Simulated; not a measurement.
Rows from a G0W0 calculation on GeH/GeH (chair bilayer) (G0W0 on PBEsol, plane waves, PAW; PAW set soft_1; 6×6×1 mesh, 206 empty bands, screening to 30 eV, PAW set soft_1 files), in eV. Spin-orbit coupling is left out.

| row | k | band | start | Σx | Σc at the solution | Vxc |
| --- | --- | --- | --- | --- | --- | --- |
| A | Γ | v1 | -4.823 | -15.512 | 1.402 | -14.210 |
| B | Γ | c2 | -3.442 | -10.076 | -2.895 | -13.777 |
| C | Γ | c1 | -3.719 | -10.876 | -2.941 | -14.738 |

Work out each quasiparticle level and how far it moved.

The quasiparticle equation reads E = start + Σx + Σc(E) − Vxc.

| row | E (eV) | shift (eV) |
| --- | --- | --- |
| A | -4.723 | +0.100 |
| B | -2.636 | +0.806 |
| C | -2.798 | +0.921 |

Limits: not at the basis limit; coarse mesh for a sheet; no spin-orbit coupling.

Measured cost: 77 s on 4 threads of Arm Neoverse V1, shared host (G0W0, PBEsol, GeH, 8 atoms, k-mesh 6×6×1, cutoff 420 eV, 206 empty bands, screening cutoff 30 eV, contour deformation).

[Runs of the session that timed out or met a known fault of the program may be left out.]

[Cells called generated may have been cut or substituted from an entry of the Crystallography Open Database or the Materials Project.]

[Hosts, paths, dates, database ids (printed as entryN), source tags and the programs' standing remarks are cut or masked in the printed files.]
